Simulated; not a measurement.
Computed results, one entry a study.

Ta2NS2 MXene bilayer (AA) in a perpendicular field. The cell holds 10 atoms: 4 S, 4 Ta and 2 N. Cell: a = 3.281 Å, b = 3.281 Å, c = 31.794 Å, α = 90.0°, β = 90.0°, γ = 120.0°. Regions: layer 1: Ta2NS2 MXene, 5 atoms (2 S, 2 Ta and 1 N); layer 2: Ta2NS2 MXene, 5 atoms (2 S, 2 Ta and 1 N). Vacuum lies along c. The calculation used plane-wave DFT, PBE-D3(BJ), built-in PAW (and 3 further levels or steps), with cutoff 420 eV, 18×18×1 k-mesh, smearing width 0.05 eV, 2 layers, stack Ta2NS2 MXene bilayer (AA), PAW set soft 2 in one of its runs. The gap without field is none, the work function, upper face is 5.05 eV and the equivalent conductor thickness, atoms held is 15.6 Å. The equivalent conductor thickness, atoms relaxed is 15.7 Å. It took 10 runs, 7.9 min in all on 4 threads of Intel Xeon Platinum 8559C (Emerald Rapids), shared host (the runs of this entry). The induced dipole equals that of a perfect conductor 15.64 Å thick, while the outer atoms lie 13.79 Å apart. There is no gap over 0.03 eV, with or without the field. The program's warnings: xc potential rough in thin density. The first relaxation ran with spin and lost its moment, and the later runs have none; other magnetic states were not tried. Spin-orbit coupling is left out, which matters for the bands of elements this heavy. The MXene's terminations sit over the metal atoms of its far layer; the site over carbon or nitrogen, which some compounds prefer, was not run.

```xyz
10
Lattice="3.2814 0.0000 0.0000 -1.6407 2.8418 0.0000 0.0000 0.0000 31.7937" Properties=species:S:1:pos:R:3
S     0.0000    1.8945    9.0000
Ta    1.6407    0.9473   10.5914
N     0.0000    0.0000   11.7287
Ta    0.0000    1.8945   12.8684
S     1.6407    0.9473   14.4546
S     0.0000    1.8945   17.3391
Ta    1.6407    0.9473   18.9253
N     0.0000    0.0000   20.0650
Ta    0.0000    1.8945   21.2023
S     1.6407    0.9473   22.7937
```

[Logs are printed without paths, hosts, clocks, repeated set-up lines and the standing remarks that a program may print on its own settings, such as how far it seeks lower states.]

[Hosts, paths, dates, database ids (printed as entryN), source tags and the programs' standing remarks are cut or masked in the printed files.]

[Maps of the electrostatic potential energy from the program leave out the sawtooth potential of an applied field or a dipole correction, so their vacuum need not be flat; planar profiles and work functions include it.]
